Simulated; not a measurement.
# Calculated records

```cif
data_p
_symmetry_space_group_name_H-M 'P 1'
_symmetry_Int_Tables_number 1
_cell_length_a 3.2536
_cell_length_b 3.2536
_cell_length_c 32.4458
_cell_angle_alpha 90.000
_cell_angle_beta 90.000
_cell_angle_gamma 120.000
_cell_volume 297.45
loop_
_atom_site_label
_atom_site_type_symbol
_atom_site_fract_x
_atom_site_fract_y
_atom_site_fract_z
_atom_site_occupancy
P1 P 0.66667 0.33333 0.48080 1
P2 P 0.33333 0.66667 0.51920 1
_calc_subject 'The blue phosphorene monolayer under a gate'
_calc_method 'plane-wave DFT, PBE-D3(BJ), built-in PAW (and 1 further level or step)'
_calc_program 'unnamed code'
_calc_settings_of_one_run 'cutoff 420 eV, 90×90×1 k-mesh, Fermi-Dirac occupations, smearing width 0.02585 eV, 1 layers, stack blue phosphorene monolayer, gates one, above, added electrons 0, PAW set soft 2, distance from the layer to a gate 6.5 Å'
_calc_cost '15 runs, 15 min in all on 4 threads of Arm Neoverse V1, shared host (the runs of this entry)'
_calc_gap_with_uncharged_gates '1.97 eV'
_calc_gate_voltage_at_10x1e13_holes_per_cm2 '-10.50 V'
_calc_fermi_level_shift_at_10x1e13_holes_per_cm2 '-0.99 eV'
_calc_gate_voltage_at_10x1e13_electrons_per_cm2 '+10.12 V'
_calc_fermi_level_shift_at_10x1e13_electrons_per_cm2 '+1.08 eV'
_calc_total_capacitance_near_8x1e13_holes_per_cm2 '1.66 µF/cm²'
_calc_mean_quantum_capacitance_near_8x1e13_electrons_per_cm2 '148 µF/cm²'
```

[Logs are printed without paths, hosts, clocks, repeated set-up lines and the standing remarks that a program may print on its own settings, such as how far it seeks lower states.]

[Hosts, paths, dates, database ids (printed as entryN), source tags and the programs' standing remarks are cut or masked in the printed files.]

[Maps of the electrostatic potential energy from the program leave out the sawtooth potential of an applied field or a dipole correction, so their vacuum need not be flat; planar profiles and work functions include it.]
